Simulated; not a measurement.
# Relaxing random wurtzite alloy of AlN and GaN (72 atoms), part 2 of 3

Wanted: the relaxed structure of random wurtzite alloy of AlN and GaN (72 atoms) and its electronic structure.

Kohn-Sham DFT, PBE, PAW (set soft_2), plane waves.

The cell: 27 Al, 36 N and 9 Ga. The host structure and its lattice constant were typed by rule, without a check against the phase diagram. The Brillouin zone is sampled at Γ only, in a cell whose shortest periodic width is 8 Å.

So far. Step 3 (Cell and atoms relaxed): The relaxation changed the energy by -23.0 meV/atom, and atoms moved by 0.049 Å r.m.s., 0.097 Å at most.

## (4) Structure statistics after relaxation

Bonds before and after, by the cutoffs listed below:

```
pair  bonds before  bonds after  mean before (Å)  mean after (Å)  spread before (Å)  spread after (Å)
N-Al           108          108            1.907           1.909              0.027             0.008
N-Ga            36           36            1.913           1.962              0.022             0.007
```

Density 3.93 g/cm³, 10.92 Å³ an atom.

Pair distribution functions g(r), in bins of 0.2 Å:

```
r (Å)  total   N-N  N-Al  N-Ga  Al-Al  Al-Ga  Ga-Ga
 1.80   0.58  0.00  1.55  0.00   0.00   0.00   0.00
 2.00   4.08  0.00  7.90  8.90   0.00   0.00   0.00
 2.20   0.00  0.00  0.00  0.00   0.00   0.00   0.00
 2.40   0.00  0.00  0.00  0.00   0.00   0.00   0.00
 2.60   0.00  0.00  0.00  0.00   0.00   0.00   0.00
 2.80   0.00  0.00  0.00  0.00   0.00   0.00   0.00
 3.00   1.02  2.66  0.27  0.10   1.54   0.27   0.00
 3.20   4.71  7.93  0.62  0.78   9.20   9.90  11.70
 3.40   0.00  0.00  0.00  0.00   0.00   0.00   0.00
 3.60   1.46  0.00  2.92  2.88   0.00   0.00   0.00
 3.80   1.41  0.00  2.79  2.85   0.00   0.00   0.00
 4.00   0.00  0.00  0.00  0.00   0.00   0.00   0.00
 4.20   0.00  0.00  0.00  0.00   0.00   0.00   0.00
 4.40   2.50  2.48  2.48  2.34   2.53   3.01   1.55
 4.60   0.14  0.17  0.17  0.28   0.00   0.00   0.00
 4.80   1.47  0.00  2.96  2.84   0.00   0.00   0.00
 5.00   0.50  0.55  0.36  0.48   0.64   0.70   0.60
 5.20   0.04  0.13  0.00  0.00   0.03   0.00   0.00
 5.40   2.40  4.45  0.00  0.00   4.96   5.60   3.65
 5.60   0.24  0.81  0.02  0.03   0.11   0.17   0.00
 5.80   1.29  0.31  2.44  2.42   0.00   0.00   0.00
 6.00   1.70  2.63  0.61  0.63   2.95   2.90   3.04
 6.20   0.46  0.33  0.67  0.64   0.04   0.36   0.79
 6.40   0.85  0.97  0.65  0.72   1.25   0.99   0.39
 6.60   1.85  0.00  3.73  3.60   0.00   0.00   0.00
 6.80   0.24  0.00  0.45  0.53   0.00   0.00   0.00
 7.00   1.61  2.03  1.18  1.13   2.00   2.39   1.25
 7.20   0.10  0.07  0.14  0.24   0.00   0.00   0.00
```

Bonds by pair of elements; cutoffs follow the first minimum of g(r), held within bounds set by covalent radii, and pairs that aren't listed don't count as bonded:

```
pair A-B  cutoff (Å)  bonds  mean length (Å)  spread (Å)  shortest (Å)  B about A  A about B
    N-Al        2.33    108             1.91       0.008          1.89          3          4
    N-Ga        2.38     36             1.96       0.007          1.95          1          4
```

How many atoms have how many bonded neighbours:

```
element  mean   4
     Al     4  27
     Ga     4   9
      N     4  36
```

Bond angles, per cent of each kind in bins of 5°:

```
angle (°)  N-Al-N  Al-N-Al  Al-N-Ga  N-Ga-N  Ga-N-Ga
  100–105     0.0      0.0      0.0     1.8     13.3
  105–110    63.0     49.6     74.4    63.0     80.0
  110–115    37.0     50.4     25.6    35.2      6.7
```

Bond angles (no mean is given where the spread exceeds 20°):

```
  angle  count  mean (°)  spread (°)
 N-Al-N    162       109         1.8
Al-N-Al    123       110         1.8
Al-N-Ga     78       109         1.6
 N-Ga-N     54       110         1.7
Ga-N-Ga     15       107         1.7
```

Rings of the network by King's shortest-path rule, up to 12 atoms, one path for each pair of neighbours; H, halogens, alkali and alkaline-earth atoms are left out, and the last column divides by all other atoms, bonded or not:

```
ring size (atoms)  rings  per network atom
                6    143              1.99
```

First main peaks of g(r), for some of the pairs, lie near 3.14 Å (N-N), 1.92 Å (N-Al), 1.98 Å (N-Ga), 3.13 Å (Al-Al), 3.15 Å (Al-Ga) and 3.14 Å (Ga-Ga). By these cutoffs all Al atoms have 4, all Ga atoms have 4 and all N atoms have 4 bonded neighbours. The N-Al-N angle averages 109° with a spread of 1.8°. All rings counted have 6 atoms.

## (5) Single point at the relaxed geometry

The electronic structure is read at the final geometry, in a run of its own.

Contents of input.yaml:

```yaml
crystal:
  lattice:
    - [9.47924, -0.00091, 8.0e-05]
    - [-4.74041, 8.20949, -0.00048]
    - [8.0e-05, -0.00055, 10.10446]
  atoms:
    - { symbol: Al, position: [0.00277, 0.00118, 0.00042] }
    - { symbol: "N", position: [0.11131, 0.22316, 0.05667] }
    - { symbol: Al, position: [0.1129, 0.22385, 0.24651] }
    - { symbol: "N", position: [0.00694, 0.00421, 0.30447] }
    [... 62 atom lines left out ...]
    - { symbol: Ga, position: [0.77723, 0.88805, 0.25043] }
    - { symbol: "N", position: [0.6632, 0.66062, 0.31106] }
    - { symbol: Al, position: [0.66594, 0.66538, 0.50052] }
    - { symbol: "N", position: [0.77324, 0.88699, 0.55315] }
    - { symbol: Ga, position: [0.7796, 0.88943, 0.74781] }
    - { symbol: "N", position: [0.66405, 0.66105, 0.80455] }
kpoints:
  mp_grid: { grid: [1, 1, 1] }
hamiltonian:
  xc: pbe
scf:
  occupations: { method: gaussian, width: 0.05 }
output:
  forces: true
  stress: true
  populations: intrinsic
  dos:
    method: { smearing: { sigma: 0.1 } }
    de: 0.1
    projected: { site_lists: { Al: [Al], Ga: [Ga], "N": ["N"] } }
  eigenvalues: true
  write_density: true
  write_potential: true
  volumetric_format: npy
```

The run is started by

```console
$ dft run input.yaml --threads 4 --pin off --max-ram 8192MiB --backend cpu --events-out ev --progress --plain --runs-dir out
```

Numbers of over 12 decimals in the logs are rounded to 6 here.

Log:

```text
[...]
Crystal: 72 atoms, lattice volume = 786.283 Å³
Basis set: ecut = 420 eV, 15357 PW (Γ), exchange–correlation on 128×128×144 points (8 copies of the dense FFT grid, shifted against one another)
Bands: 261, of which v1, the nominal top of the filled ones, is band 189 counted from 1 (188 counted from 0)
Symmetry: 1 space group operations
[...]
k-points: 1
[...]
SCF iter   1: F=—  HF=-62462.049826 eV  |F-HF|=—  |Δ(HF+E_count)|=         —  Δρ=4.19e-3  dr2=1.42e-1  ethr=1.77e-3  ⟨swp⟩=6.0  Hψ=1036  notcnv=0  defer=54
[...]
SCF iter   8: F=-62462.015071 eV  HF=-62462.015071 eV  |F-HF|=6.90e-9  |Δ(HF+E_count)|=   8.22e-8  Δρ=1.93e-6  dr2=3.15e-8  ethr=2.65e-11  ⟨swp⟩=17.0  Hψ=2315  notcnv=0
SCF 1 converged in 8 iterations: F = -62462.015071 eV  dr2 = 3.15e-8
[...]
SCF converged after 8 iterations
Free energy (F): -62462.015071 eV
[...]
Internal energy: -62462.015071 eV  (E = F + TS)
E sigma→0 (E₀):  -62462.015071 eV
Fermi energy:    9.317259 eV
[...]
--- Forces (eV/Å), atoms counted from 1 ---
  atom   1  Al    -0.00020494    -0.00160640    -0.00018259
  atom   2  N      0.00108720     0.00064569     0.00016049
  atom   3  Al    -0.00118048     0.00069187    -0.00037572
  atom   4  N      0.00144648    -0.00059881    -0.00086920
  atom   5  Ga     0.00031362     0.00104872     0.00146790
  atom   6  N      0.00039641     0.00014415     0.00145679
  atom   7  Al     0.00063572    -0.00090194    -0.00131972
  atom   8  N     -0.00066910     0.00078798     0.00040122
  atom   9  Al    -0.00013744    -0.00045842     0.00029978
  atom  10  N      0.00070765     0.00033014     0.00136917
  atom  11  Al    -0.00023961    -0.00051179    -0.00121813
  atom  12  N      0.00048124     0.00053934    -0.00126050
  atom  13  Ga     0.00025000     0.00059191     0.00068345
  atom  14  N      0.00009678     0.00116161     0.00116122
[...]
atom  71  Ga     0.00000405     0.00123154     0.00116345
  atom  72  N      0.00031279    -0.00123772     0.00120423
  max |Σ_I F_I| component: 1.23e-4 eV/Å
--- Stress (GPa, compression-positive) ---
       -0.004441      -0.001141       0.000298
       -0.001137      -0.003620       0.000654
        0.000298       0.000648      -0.005503
  P = ⅓ Tr σ = -0.0045 GPa (-0.045 kbar)
--- Band table (eV) ---
[...]
--- intrinsic populations: 72 sites ---
  site symbol       q [e]
     0     Al      1.8877
     1      N      6.0959
     2     Al      1.8851
[...]
71      N      5.9425
  spilling = 0.000000 (of n_electrons = 378.000000)
```

Wall time 10 s (4 threads of Arm Neoverse V2, shared host); peak memory 0.95 GiB.

The run gave:

- free energy: -62462.0151 eV
- free energy per atom: -867.5280 eV/atom
- SCF cycles: 8
- pressure: -0.004521 GPa
- r.m.s. force component: 0.00082 eV/Å
- longest force: 0.00268 eV/Å
- Fermi energy: 9.317 eV
- gap (highest filled to lowest empty level): 3.288 eV

Intrinsic-atomic-orbital charges by element:

```
element  coordination  atoms  mean charge (e)  spread  least    most
     Al           all     27             1.11  0.0062   1.10    1.13
     Ga           all      9            0.752  0.0054  0.744   0.760
      N           all     36            -1.02  0.0698  -1.10  -0.860
```

Charge against the make-up of the first shell:

```
Ga neighbours of N  atoms  mean charge (e)
                 0     12            -1.09
                 1     15            -1.02
                 2      6           -0.942
                 3      3           -0.862
```

States in the cell by windows of 1 eV, zero at the Fermi level; the larger projections on atomic orbitals stand beside the total:

```
from (eV)  to (eV)  total   N p  Al p  Al s  Ga p   N s  Ga d
      -14      -13   27.6   0.3   2.4   0.5   1.6  10.3  12.3
      -13      -12    0.4   0.0   0.0   0.0   0.0   0.1   0.2
      -12       -9    0.0   0.0   0.0   0.0   0.0   0.0   0.0
       -9       -8    0.2   0.1   0.0   0.0   0.0   0.0   0.0
       -8       -7    9.4   5.3   0.7   0.5   0.3   0.3   0.0
       -7       -6   52.2  32.3   6.8   5.8   2.4   2.3   0.2
       -6       -5   28.5  19.0   3.2   2.7   1.2   1.5   0.1
       -5       -4   15.7  11.8   1.8   0.6   0.7   0.4   0.1
       -4       -3   53.0  43.4   5.9   0.4   2.0   0.4   0.2
       -3       -2   50.9  44.9   3.0   0.2   1.7   0.0   0.3
       -2       -1    6.3   6.0   0.0   0.0   0.1   0.0   0.1
       -1        1    0.0   0.0   0.0   0.0   0.0   0.0   0.0
        1        2    2.0   0.1   0.0   0.6   0.0   0.9   0.0
        2        3    0.0   0.0   0.0   0.0   0.0   0.0   0.0
        3        4   29.0   2.9  10.2   1.1   3.7   5.4   0.0
        4        5   28.1   2.6  10.1   2.3   3.2   5.2   0.0
```

Between -17 and -14 eV lie 134 more states.

The levels nearest the highest filled one (over half full), pooled over k-points and spins:

```
level less the highest filled one (eV)  occupation
                                -0.539           2
                                -0.483           2
                                -0.435           2
                                -0.171           2
                                -0.162           2
                                     0           2
                                  3.29           0
                                  4.97           0
                                  5.02           0
                                  5.15           0
                                  5.17           0
                                  5.23           0
```

Valence density in the ac plane at fractional y = 0.000, with atoms of Al and N and Ga within 0.2 Å of it. It is the smooth field of the valence electrons, not physical close to the nuclei.

Ten steps, logarithmic in the rise over the least value, from '_' (0 e/Å³) to '@' (34 e/Å³), each cell a mean:
```
______________________________..--##%%++::____________
....____________......__________..::--::..__________..
--::..________..----::..________..::::::..________..::
====::..____..--====--::______..::====--::______..::==
++==--..____::--++++==::..__....--++++==::..__....--==
==--::..____..::--==--::........::====--::........::--
......________......................::................
______________________________________________________
______________________________________________________
....__........__________......____________......____..
++--..........________..........________..........::==
@@##::........__________........__________........==%%
%%**::__________________________________________..--##
--::..__________......____________......__________..::
::::..________..::--::..________..::--::..________..::
==--::..____..--====--::______..--====--::______..::==
++==--..____..--++++==::..____::--++++==::..__....--==
==--::..____..::====--::..____..::====--..........::==
::....________..........________..........__..........
______________________________________________________
______________________________________________________
______........__________......____......__........____
____..........________..........::==++--..........____
______........__________........==%%@@**::........____
```
Columns run along a (9.5 Å), rows up along c (10.1 Å). Atoms in or near the plane, at fractional coordinates: Al at (0.00, 0.00), N at (0.01, 0.30), Ga at (0.00, 0.50), N at (0.01, 0.81), Al at (0.33, 0.00), N at (0.33, 0.31), Al at (0.33, 0.50), N at (0.33, 0.81), Ga at (0.67, 0.00), N at (0.66, 0.31), Al at (0.67, 0.50), N at (0.67, 0.81).

Electrostatic potential energy in the ac plane at fractional y = 0.000, with atoms of Al and N and Ga within 0.2 Å of it. With pseudopotentials it is smooth inside the atoms' cores, unlike the true potential.

Ten even steps from '_' (-41 eV) to '@' (11 eV), each cell a mean:
```
%%****%%@@@@%%**####**##@@@@@@%%++++++++**@@@@@@%%**##
**##%%@@@@@@@@%%##**##%%@@@@@@@@##******%%@@@@@@@@%%**
##%%@@@@@@@@@@@@####%%@@@@@@@@@@@@%%##%%@@@@@@@@@@@@%%
..--%%@@@@@@@@**....==@@@@@@@@@@##::..++@@@@@@@@@@##::
__..##@@%%%%@@++____::%%@@%%%%@@++____::%%@@%%%%@@**__
--**%%%%####%%%%====##@@%%##%%%%##--::++%%%%####%%%%++
@@@@@@%%##%%@@@@@@@@@@@@%%##%%@@@@@@@@@@@@%%##%%%%@@@@
@@@@@@@@@@@@@@@@@@@@@@@@@@@@@@@@@@@@@@@@@@@@@@@@@@@@@@
@@@@@@@@@@@@@@@@@@@@@@@@@@@@@@@@@@@@@@@@@@@@@@@@@@@@@@
##%%@@@@@@@@@@%%%%##%%@@@@@@@@@@%%####%%@@@@@@@@@@%%##
++++##@@@@@@%%##******##@@@@@@%%##******##@@@@@@%%**++
++++**%%@@@@%%**%%%%##**%%@@@@%%**%%%%####@@@@@@%%++++
++++**%%@@@@%%**##%%**##@@@@@@%%**##%%**##@@@@@@%%++++
****%%@@@@@@@@##****##%%@@@@@@@@##****##%%@@@@@@@@##**
##%%@@@@@@@@@@@@%%##%%@@@@@@@@@@@@####%%@@@@@@@@@@@@%%
..==%%@@@@@@@@##::..==@@@@@@@@@@**..__++@@@@@@@@@@%%--
__..##@@%%%%@@++____::%%@@%%%%@@++____::%%@@%%%%@@**__
::++%%%%####%%%%==--**%%%%##%%%%%%==--##@@%%####%%%%==
@@@@@@%%##%%@@@@@@@@@@@@%%%%%%@@@@@@@@@@@@%%##%%@@@@@@
@@@@@@@@@@@@@@@@@@@@@@@@@@@@@@@@@@@@@@@@@@@@@@@@@@@@@@
@@@@@@@@@@@@@@@@@@@@@@@@@@@@@@@@@@@@@@@@@@@@@@@@@@@@@@
##%%@@@@@@@@@@%%####%%@@@@@@@@@@%%####%%@@@@@@@@@@%%##
****##@@@@@@%%********##@@@@@@%%**++++++##@@@@@@%%##**
%%##**%%@@@@%%**%%%%##**%%@@@@##++++++++**@@@@@@%%**%%
```
Columns run along a (9.5 Å; values clipped at the 3rd and 97th percentile), rows up along c (10.1 Å). Atoms in or near the plane, at fractional coordinates: Al at (0.00, 0.00), N at (0.01, 0.30), Ga at (0.00, 0.50), N at (0.01, 0.81), Al at (0.33, 0.00), N at (0.33, 0.31), Al at (0.33, 0.50), N at (0.33, 0.81), Ga at (0.67, 0.00), N at (0.66, 0.31), Al at (0.67, 0.50), N at (0.67, 0.81).

Mean intrinsic-atomic-orbital charges: Al +1.11, Ga +0.75, N -1.02 e. The charge on N changes by +0.076 e for each Ga neighbour that takes the place of another kind, on average. The largest share in the top eV of filled states is N p (91 % of the projected weight), and in the lowest eV of empty states N s (47 % of the projected weight).

(Continued in part 3 of 3.)

[Logs are printed without paths, hosts, clocks, repeated set-up lines and the standing remarks that a program may print on its own settings, such as how far it seeks lower states.]

[Hosts, paths, dates, database ids (printed as entryN), source tags and the programs' standing remarks are cut or masked in the printed files.]
